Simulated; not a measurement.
# CaO/NaH: short-period superlattices, part 2 of 5

How do the layer thicknesses change the gap of CaO/NaH? The crystals are CaO rock salt(001) and NaH rock salt(001), on a common net of side 3.419 Å (+0.1 % and -0.1 % against typed lattice constants near PBE's). Layer spacings come from each crystal relaxed along the normal on that net, and the joins take the mean spacing. The stacks are then relaxed. The first steps treat the bulk crystals alone. LDA has lattice constants of its own, so the true strain differs.

LDA DFT, plane waves, PAW files (the session's first sound run).

So far, gap on path (eV): step 3 (the bulk crystal and its band edges, strain 0.0011, crystal …) 3.32.

### 4. Relaxing along the normal, strain -0.001, crystal NaH rock salt(001)

System of this step: NaH. It takes space group Fm-3m (No. 225, cubic). Conventional cell: a = 4.838 Å, b = 4.838 Å, c = 4.838 Å, α = 90.00°, β = 90.00°, γ = 90.00°. Nearest to H lie 6 Na at 2.42 Å. Nearest to Na lie 6 H at 2.42 Å. Farther neighbours are not listed. That group holds within 0.01 Å; judged at 0.001 Å it is I4/mmm (No. 139).

The crystal is held to the common net and relaxed along the normal.

input.yaml

```yaml
crystal:
  lattice:
    - [3.419, 0.0, 0.0]
    - [0.0, 3.419, 0.0]
    - [0.0, 0.0, 4.8433626812]
  atoms:
    - { symbol: H, position: [0.0, 0.0, 0.0] }
    - { symbol: Na, position: [0.5, 0.5, 0.0] }
    - { symbol: H, position: [0.5, 0.5, 0.5] }
    - { symbol: Na, position: [0.0, 0.0, 0.5] }
kpoints:
  mp_grid: { grid: [8, 8, 6] }
scf:
  occupations: { method: fixed }
  max_iter: 120
hamiltonian:
  xc: lda
output: {}
relax:
  f_tol: 0.01
  max_steps: 40
  cell: { fix: [a, b, angles] }
```

Launch:

```
$ dft run input.yaml --threads 4 --pin off --max-ram 10240MiB --backend cpu --events-out ev --progress --plain --runs-dir out
```

Numbers of over 12 decimals in the logs are rounded to 6 here.

Output:

```text
[...]
Crystal: 4 atoms, lattice volume = 56.617 Å³
Basis set: ecut = 420 eV, 1093 PW (Γ)
Bands: 14, of which v1, the nominal top of the filled ones, is band 10 counted from 1 (9 counted from 0)
Symmetry: 32 space group operations
[...]
k-points: 60 of 384
[...]
SCF iter   1: F=—  HF=-2965.367113 eV  |F-HF|=—  |Δ(HF+E_count)|=         —  Δρ=1.18e-2  dr2=6.19e-2  ethr=1.77e-3  ⟨swp⟩=3.8  Hψ=3419  notcnv=0  defer=93
[...]
SCF iter   6: F=-2965.337442 eV  HF=-2965.337442 eV  |F-HF|=6.78e-11  |Δ(HF+E_count)|=   2.16e-8  Δρ=1.01e-6  dr2=1.41e-10  ethr=2.21e-10  ⟨swp⟩=2.0  Hψ=2989  notcnv=0
SCF 1 converged in 6 iterations: F = -2965.337442 eV  dr2 = 1.41e-10
[...]
relax step   1: F+E_penalty+E_count = -2965.33744220 eV  Δ(F+E_penalty+E_count) = +0.000e0 eV  max|allowed force component| = 1.569e-29 eV/Å  Δτ_max = 0.0000 Å  P = -2.145 GPa  Ω = 56.617 Å³  fix = [a, b, alpha, beta, gamma]  reactions: a -2.130, b -2.130 GPa  (6 SCF iters, dr2 threshold 1.00e-7 eV, accepted)
Crystal: 4 atoms, lattice volume = 54.837 Å³
Basis set: ecut = 420 eV, 1067 PW (Γ)
[...]
SCF iter   4: F=-2965.354953 eV  HF=-2965.354954 eV  |F-HF|=5.78e-8  |Δ(HF+E_count)|=   9.07e-7  Δρ=2.66e-5  dr2=2.55e-7  ethr=2.00e-9  ⟨swp⟩=4.0  Hψ=2881  notcnv=0
SCF 2 converged in 4 iterations: F = -2965.354953 eV  dr2 = 2.55e-7
relax step   2: F+E_penalty+E_count = -2965.35495346 eV  Δ(F+E_penalty+E_count) = -1.751e-2 eV  max|allowed force component| = 6.336e-30 eV/Å  Δτ_max = 0.0000 Å  P = -1.455 GPa  Ω = 54.837 Å³  energy of the carried Pulay correction = +6.267e-4 eV  fix = [a, b, alpha, beta, gamma]  reactions: a -1.789, b -1.789 GPa  (4 SCF iters, dr2 threshold 4.00e-7 eV, accepted)
Crystal: 4 atoms, lattice volume = 53.827 Å³
Basis set: ecut = 420 eV, 1051 PW (Γ)
[...]
SCF iter   4: F=-2965.357187 eV  HF=-2965.357187 eV  |F-HF|=2.46e-8  |Δ(HF+E_count)|=   3.11e-7  Δρ=1.93e-5  dr2=1.27e-7  ethr=2.00e-9  ⟨swp⟩=4.0  Hψ=2880  notcnv=0
SCF 3 converged in 4 iterations: F = -2965.357187 eV  dr2 = 1.27e-7
relax step   3: F+E_penalty+E_count = -2965.35718662 eV  Δ(F+E_penalty+E_count) = -2.233e-3 eV  max|allowed force component| = 5.419e-30 eV/Å  Δτ_max = 0.0000 Å  P = -0.972 GPa  Ω = 53.827 Å³  energy of the carried Pulay correction = +9.914e-4 eV  fix = [a, b, alpha, beta, gamma]  reactions: a -1.571, b -1.571 GPa  (4 SCF iters, dr2 threshold 4.00e-7 eV, accepted)
[...]
relax step   4: F+E_penalty+E_count = -2965.35726040 eV  Δ(F+E_penalty+E_count) = -7.378e-5 eV  max|allowed force component| = 6.382e-30 eV/Å  Δτ_max = 0.0000 Å  P = -1.074 GPa  Ω = 54.028 Å³  energy of the carried Pulay correction = +9.184e-4 eV  fix = [a, b, alpha, beta, gamma]  reactions: a -1.616, b -1.616 GPa  (3 SCF iters, dr2 threshold 1.28e-7 eV, accepted)
[...]
SCF iter   4: F=-2965.356494 eV  HF=-2965.356494 eV  |F-HF|=2.73e-12  |Δ(HF+E_count)|=   3.55e-9  Δρ=1.96e-7  dr2=7.08e-12  ethr=1.00e-12  ⟨swp⟩=3.1  Hψ=3348  notcnv=0
SCF 5 converged in 4 iterations: F = -2965.356494 eV  dr2 = 7.08e-12
relax step   5: F+E_penalty+E_count = -2965.35649386 eV  Δ(F+E_penalty+E_count) = +7.665e-4 eV  max|allowed force component| = 1.059e-29 eV/Å  Δτ_max = 0.0000 Å  P = -1.083 GPa  Ω = 54.028 Å³  fix = [a, b, alpha, beta, gamma]  reactions: a -1.621, b -1.621 GPa  stress off target by 8.31e-3 GPa on what of the cell is left free  SCF on the basis re-selected at this cell (its energy is not comparable with the rows above)  (4 SCF iters)
[...]
SCF converged after 4 iterations
Free energy (F): -2965.356494 eV
[...]
Internal energy: -2965.356494 eV  (E = F + TS)
E sigma→0 (E₀):  -2965.356494 eV
Fermi energy:    0.955881 eV
[...]
--- Stress (GPa, compression-positive) ---
       -1.620792      -0.000000       0.000000
       -0.000000      -1.620792       0.000000
        0.000000       0.000000      -0.008312
  P = ⅓ Tr σ = -1.0833 GPa (-10.833 kbar)
--- Relaxed structure (4 steps of the walk, 4 accepted, 1 SCFs on fresh bases) ---
[...]
cell:  # Å, volume = 54.0281 Å³
    - [3.419, 0, 0.0]
    - [0, 3.419, 0.0]
    - [0.0, 0.0, 4.621910]
  atoms:
    - { symbol: H, position: [0, 0, 0] }
    - { symbol: Na, position: [0.5, 0.5, 0] }
    - { symbol: H, position: [0.5, 0.5, 0.500000] }
    - { symbol: Na, position: [0, 0, 0.500000] }
```

Run time: 2.1 s. Hardware: 4 threads of Arm Neoverse V1, shared host; peak memory 0.33 GiB; 7.3 s of CPU time.

The steps of the relaxation:

```
step  energy less that of the first step (eV)  largest force component (eV/Å)  pressure (GPa)  volume (Å³)
   1                                   0.0000                          0.0000           -2.15        56.62
   2                                  -0.0175                          0.0000           -1.46        54.84
   3                                  -0.0197                          0.0000           -0.97        53.83
   4                                  -0.0198                          0.0000           -1.07        54.03
  5*                                  -0.0191                          0.0000           -1.08        54.03
```

Relaxation steps marked * repeat the geometry before them on a plane-wave basis chosen anew for their cell, so energy and pressure can jump there.

The run keeps the 32 symmetry operations that it works with, so distortions that break them were not tested.

```csv
cell as run,before,after,change
a (Å),3.419,3.419,+0.0 %
b (Å),3.419,3.419,+0.0 %
c (Å),4.843,4.622,-4.6 %
volume (Å³/atom),14.15,13.51,-4.6 %
```

Final coordinates:

```xyz
4
Lattice="3.4190 0.0000 0.0000 0.0000 3.4190 0.0000 0.0000 0.0000 4.6219" Properties=species:S:1:pos:R:3 pbc="T T T"
H     0.0000    0.0000    0.0000
Na    1.7095    1.7095    0.0000
H     1.7095    1.7095    2.3110
Na    0.0000    0.0000    2.3110
```

Numbers from this step:

- free energy: -2965.3565 eV
- Fermi energy: 0.9559 eV
- pressure: -1.083 GPa

The cell shrank by 4.6 % in volume.

### 5. The bulk crystal and its band edges, strain -0.001, crystal NaH rock salt(001)

The band edges of the next crystal.

input.yaml, as its differences from that of step 4:

```diff
@@ -4,3 +4,3 @@
     - [0.0, 3.419, 0.0]
-    - [0.0, 0.0, 4.8433626812]
+    - [0.0, 0.0, 4.6219095566]
   atoms:
@@ -12,2 +12,3 @@
   mp_grid: { grid: [8, 8, 6] }
+  band_path: { path: [VBM, CBM], npoints: 24 }
 scf:
@@ -17,6 +18,7 @@
   xc: lda
-output: {}
-relax:
-  f_tol: 0.01
-  max_steps: 40
-  cell: { fix: [a, b, angles] }
+output:
+  eigenvalues: true
+checkpoint:
+  write: NaH.run
+  compress: false
+  write_wavefunctions: false
```

Output:

```text
[...]
Crystal: 4 atoms, lattice volume = 54.028 Å³
Basis set: ecut = 420 eV, 1051 PW (Γ)
Bands: 14, of which v1, the nominal top of the filled ones, is band 10 counted from 1 (9 counted from 0)
Symmetry: 32 space group operations
[...]
k-points: 60 of 384
[...]
SCF iter   1: F=—  HF=-2965.385974 eV  |F-HF|=—  |Δ(HF+E_count)|=         —  Δρ=1.22e-2  dr2=6.18e-2  ethr=1.77e-3  ⟨swp⟩=3.8  Hψ=3417  notcnv=0  defer=92
[...]
SCF iter   6: F=-2965.356494 eV  HF=-2965.356494 eV  |F-HF|=5.55e-11  |Δ(HF+E_count)|=   1.31e-8  Δρ=9.73e-7  dr2=1.37e-10  ethr=1.62e-10  ⟨swp⟩=3.0  Hψ=3471  notcnv=0
SCF 1 converged in 6 iterations: F = -2965.356494 eV  dr2 = 1.37e-10
[...]
SCF converged after 6 iterations
Free energy (F): -2965.356494 eV
[...]
Internal energy: -2965.356494 eV  (E = F + TS)
E sigma→0 (E₀):  -2965.356494 eV
Fermi energy:    0.955885 eV
[...]
--- Band table (eV; the first three rows and the last of 60) ---
  k-point 0: bands = [... 6 lower, -21.1927, -21.1807, -2.9638, 0.8954, 5.7004, 10.4728, 11.1587, 11.1587]
  k-point 1: bands = [... 6 lower, -21.1956, -21.1886, -2.7848, 0.4580, 6.1804, 10.6661, 11.1905, 11.3102]
  k-point 2: bands = [... 6 lower, -21.2035, -21.2035, -2.2656, -0.4797, 7.2847, 10.0244, 11.2454, 11.7681]
  k-point 59: bands = [... 6 lower, -21.2247, -21.2247, 0.9033, 0.9033, 6.6525, 6.6525, 6.6525, 6.6525]
```

Run time: 1.5 s. Hardware: 4 threads; peak memory 0.3 GiB; 5 s of CPU time.

Numbers from this step:

```
gap on the k-mesh   : 3.468 eV
gap on path         : 3.446 eV, by band count; negative where bands overlap
edge places on path : 0, 0.9500 1/A along the path
```

The electronic bands at the labelled points (eV, zero at the Fermi level (highest filled level under fixed occupations); # counts the bands kept):

| point | #1 | #2 | #3 | #4 | #5 |
| --- | --- | --- | --- | --- | --- |
| VBM | -3.03 | 0.02 | 5.60 | 6.21 | 8.35 |
| halfway | -2.14 | -0.53 | 4.31 | 5.89 | 7.77 |
| CBM | -0.95 | -0.95 | 3.47 | 3.47 | 10.84 |

The electronic bands as a text plot (rows in eV, shown from -3.0 to 7.0 only; labels by their first letter):

```
    6.8 |               *******
    6.4 |***     *******       *****
    6.0 |   *****                   **
    5.5 |*************                ***
    5.1 |             ****               ****
    4.7 |                 ********           ***
    4.3 |                         *******       ****
    3.9 |                                ******************
    3.4 |                                           *************
    3.0 |
    2.6 |
    2.2 |
    1.8 |
    1.4 |
    0.9 |
    0.5 |
    0.1 |***********
   -0.3 |           ****************
   -0.7 |                           **************************
   -1.2 |                                           *************
   -1.6 |                                  *********
   -2.0 |                           *******
   -2.4 |                 **********
   -2.8 |*****************
         V                                                      C
```

The searched edges give 3.45 eV, under the 3.47 eV of the mesh, which misses an edge.

### 6. Relaxation, stack CaO 4 / NaH 4, atomic layers of each crystal 4×4

System of this step: CaO (4) / NaH (4). The cell holds 16 atoms: 4 O, 4 Ca, 4 H and 4 Na. Its edges and angles: a = 3.419 Å, b = 3.419 Å, c = 18.543 Å, α = 90.0°, β = 90.0°, γ = 90.0°. Regions: 0: CaO, 8 atoms (4 O and 4 Ca); 1: NaH, 8 atoms (4 H and 4 Na). The structure's axis is c.

The stack is relaxed at a fixed cell, since the spacings at the joins were only estimated. The total length stays as laid.

input.yaml

```yaml
crystal:
  lattice:
    - [3.419, 0.0, 0.0]
    - [0.0, 3.419, 0.0]
    - [0.0, 0.0, 18.5430846774]
  atoms:
    - { symbol: O, position: [0.0, 0.0, 0.0] }
    - { symbol: Ca, position: [0.5, 0.5, 0.0] }
    - { symbol: O, position: [0.5, 0.5, 0.1253737677] }
    - { symbol: Ca, position: [0.0, 0.0, 0.1253737677] }
    - { symbol: O, position: [0.0, 0.0, 0.2507475354] }
    - { symbol: Ca, position: [0.5, 0.5, 0.2507475354] }
    - { symbol: O, position: [0.5, 0.5, 0.3761213031] }
    - { symbol: Ca, position: [0.0, 0.0, 0.3761213031] }
    - { symbol: H, position: [0.0, 0.0, 0.5011213031] }
    - { symbol: Na, position: [0.5, 0.5, 0.5011213031] }
    - { symbol: H, position: [0.5, 0.5, 0.6257475354] }
    - { symbol: Na, position: [0.0, 0.0, 0.6257475354] }
    - { symbol: H, position: [0.0, 0.0, 0.7503737677] }
    - { symbol: Na, position: [0.5, 0.5, 0.7503737677] }
    - { symbol: H, position: [0.5, 0.5, 0.875] }
    - { symbol: Na, position: [0.0, 0.0, 0.875] }
kpoints:
  mp_grid: { grid: [8, 8, 2] }
scf:
  occupations: { method: fixed }
  max_iter: 120
hamiltonian:
  xc: lda
output:
  eigenvalues: false
  forces: true
relax:
  f_tol: 0.02
  max_steps: 40
```

Output:

```text
settings of this run that can trade accuracy for cost: output.eigenvalues: false. Do not mix this run's numbers with those of runs without the same settings; the input reference describes each key
[...]
Crystal: 16 atoms, lattice volume = 216.761 Å³
Basis set: ecut = 420 eV, 4233 PW (Γ)
Bands: 68, of which v1, the nominal top of the filled ones, is band 52 counted from 1 (51 counted from 0)
Symmetry: 16 space group operations
[...]
k-points: 30 of 128
[...]
SCF iter   1: F=—  HF=-15256.978072 eV  |F-HF|=—  |Δ(HF+E_count)|=         —  Δρ=1.45e-2  dr2=5.08e-1  ethr=1.77e-3  ⟨swp⟩=5.7  Hψ=7707  notcnv=0  defer=377
[...]
SCF iter   7: F=-15256.817723 eV  HF=-15256.817723 eV  |F-HF|=8.61e-8  |Δ(HF+E_count)|=   4.84e-6  Δρ=2.51e-5  dr2=1.15e-6  ethr=9.62e-9  ⟨swp⟩=4.0  Hψ=5466  notcnv=0
SCF 1 converged in 7 iterations: F = -15256.817723 eV  dr2 = 1.15e-6
[...]
relax step   1: F+E_penalty+E_count = -15256.81772322 eV  Δ(F+E_penalty+E_count) = +0.000e0 eV  max|allowed force component| = 1.840e-1 eV/Å  Δτ_max = 0.0000 Å  (7 SCF iters, dr2 threshold 1.00e-5 eV, accepted)
[...]
SCF iter   6: F=-15256.796632 eV  HF=-15256.796633 eV  |F-HF|=7.83e-7  |Δ(HF+E_count)|=   2.40e-6  Δρ=2.29e-5  dr2=1.09e-6  ethr=2.04e-9  ⟨swp⟩=4.0  Hψ=5645  notcnv=0
SCF 2 converged in 6 iterations: F = -15256.796632 eV  dr2 = 1.09e-6
relax step   2: F+E_penalty+E_count = -15256.79663231 eV  Δ(F+E_penalty+E_count) = +2.109e-2 eV  max|allowed force component| = 2.850e-1 eV/Å  Δτ_max = 0.1074 Å  (6 SCF iters, dr2 threshold 2.12e-6 eV, rejected (line search))
SCF iter   1: F=—  HF=-15256.839239 eV  |F-HF|=—  |Δ(HF+E_count)|=         —  Δρ=3.18e-3  dr2=3.94e-2  ethr=4.77e-4  ⟨swp⟩=4.1  Hψ=3220  notcnv=0  defer=219
[...]
SCF iter   7: F=-15256.827485 eV  HF=-15256.827485 eV  |F-HF|=4.06e-8  |Δ(HF+E_count)|=   3.97e-8  Δρ=5.31e-6  dr2=5.26e-8  ethr=9.62e-11  ⟨swp⟩=4.0  Hψ=5464  notcnv=0
SCF 3 converged in 7 iterations: F = -15256.827485 eV  dr2 = 5.26e-8
relax step   3: F+E_penalty+E_count = -15256.82748492 eV  Δ(F+E_penalty+E_count) = -9.762e-3 eV  max|allowed force component| = 6.530e-2 eV/Å  Δτ_max = 0.0225 Å  (7 SCF iters, accepted)
[...]
relax step   4: F+E_penalty+E_count = -15256.82454723 eV  Δ(F+E_penalty+E_count) = +2.938e-3 eV  max|allowed force component| = 1.588e-1 eV/Å  Δτ_max = 0.0187 Å  (7 SCF iters, rejected (line search))
SCF iter   1: F=—  HF=-15256.829423 eV  |F-HF|=—  |Δ(HF+E_count)|=         —  Δρ=1.22e-3  dr2=3.53e-3  ethr=2.38e-5  ⟨swp⟩=3.6  Hψ=3148  notcnv=0  defer=239
[...]
SCF iter   7: F=-15256.828183 eV  HF=-15256.828183 eV  |F-HF|=1.06e-10  |Δ(HF+E_count)|=   4.41e-8  Δρ=1.76e-6  dr2=4.23e-9  ethr=9.62e-11  ⟨swp⟩=4.0  Hψ=5248  notcnv=0
SCF 5 converged in 7 iterations: F = -15256.828183 eV  dr2 = 4.23e-9
relax step   5: F+E_penalty+E_count = -15256.82818286 eV  Δ(F+E_penalty+E_count) = -6.979e-4 eV  max|allowed force component| = 1.145e-2 eV/Å  Δτ_max = 0.0092 Å  (7 SCF iters, accepted)
SCF converged after 7 iterations
Free energy (F): -15256.828183 eV
[...]
Internal energy: -15256.828183 eV  (E = F + TS)
E sigma→0 (E₀):  -15256.828183 eV
Fermi energy:    4.263370 eV
[...]
--- Forces (eV/Å), atoms counted from 1 ---
  atom   1  O     -0.00000000     0.00000000     0.00002796
  atom   2  Ca     0.00000000     0.00000000    -0.00802209
  atom   3  O      0.00000000     0.00000000    -0.00106081
  atom   4  Ca     0.00000000     0.00000000     0.00745150
  atom   5  O      0.00000000     0.00000000     0.00106081
  atom   6  Ca     0.00000000     0.00000000    -0.00745150
  atom   7  O     -0.00000000     0.00000000    -0.00002796
  atom   8  Ca     0.00000000     0.00000000     0.00802209
  atom   9  H      0.00000000     0.00000000     0.00281831
  atom  10  Na    -0.00000000     0.00000000    -0.00574620
  atom  11  H      0.00000000     0.00000000     0.00856820
  atom  12  Na     0.00000000     0.00000000    -0.01144570
  atom  13  H      0.00000000     0.00000000    -0.00856820
  atom  14  Na     0.00000000     0.00000000     0.01144570
  atom  15  H      0.00000000     0.00000000    -0.00281831
  atom  16  Na    -0.00000000     0.00000000     0.00574620
  max |Σ_I F_I| component: 2.60e-18 eV/Å
--- Relaxed structure (5 steps of the walk, 3 accepted, 0 SCFs on fresh bases) ---
  F+E_penalty+E_count = -15256.82818286 eV   max|allowed force component| = 1.145e-2 eV/Å
  atoms:
    - { symbol: O, position: [0, 0, 0.00134218] }
    - { symbol: Ca, position: [0.5, 0.5, 0.00122835] }
    - { symbol: O, position: [0.5, 0.5, 0.125070] }
    - { symbol: Ca, position: [0, 0, 0.125305] }
    - { symbol: O, position: [0, 0, 0.251051] }
    - { symbol: Ca, position: [0.5, 0.5, 0.250816] }
    - { symbol: O, position: [0.5, 0.5, 0.374779] }
    - { symbol: Ca, position: [0, 0, 0.374893] }
    - { symbol: H, position: [0, 0, 0.502495] }
    - { symbol: Na, position: [0.5, 0.5, 0.500866] }
    - { symbol: H, position: [0.5, 0.5, 0.625614] }
    - { symbol: Na, position: [0, 0, 0.626144] }
    - { symbol: H, position: [0, 0, 0.750507] }
    - { symbol: Na, position: [0.5, 0.5, 0.749978] }
    - { symbol: H, position: [0.5, 0.5, 0.873627] }
    - { symbol: Na, position: [0, 0, 0.875255] }
[...]
```

It took 21 s on 4 threads; peak memory 0.77 GiB.

Relaxation path:

```
step  energy less that of the first step (eV)  largest force component (eV/Å)
   1                                   0.0000                          0.1840
   2                                   0.0211                          0.2850
   3                                  -0.0098                          0.0653
   4                                  -0.0068                          0.1588
   5                                  -0.0105                          0.0114
```

Relaxation steps 2, 4 were tried and not accepted.

Forces are held to the 16 operations that the run works with; a distortion that breaks them can't arise in this run.

The atoms that moved most (Å):

```csv
atom,dx,dy,dz,length
H9,0.000,0.000,0.025,0.025
H15,0.000,0.000,-0.025,0.025
O1,0.000,0.000,0.025,0.025
O7,0.000,0.000,-0.025,0.025
Ca2,0.000,0.000,0.023,0.023
Ca8,0.000,0.000,-0.023,0.023
Na12,0.000,0.000,0.007,0.007
Na14,0.000,0.000,-0.007,0.007
```

This step gave:

```
free energy  : -15256.8282 eV
Fermi energy : 4.263 eV
```

The largest force component on a free atom ends at 0.011 eV/Å.

(Part 2 of 5 ends here.)

[Logs are printed without paths, hosts, clocks, repeated set-up lines and the standing remarks that a program may print on its own settings, such as how far it seeks lower states.]

[Hosts, paths, dates, database ids (printed as entryN), source tags and the programs' standing remarks are cut or masked in the printed files.]
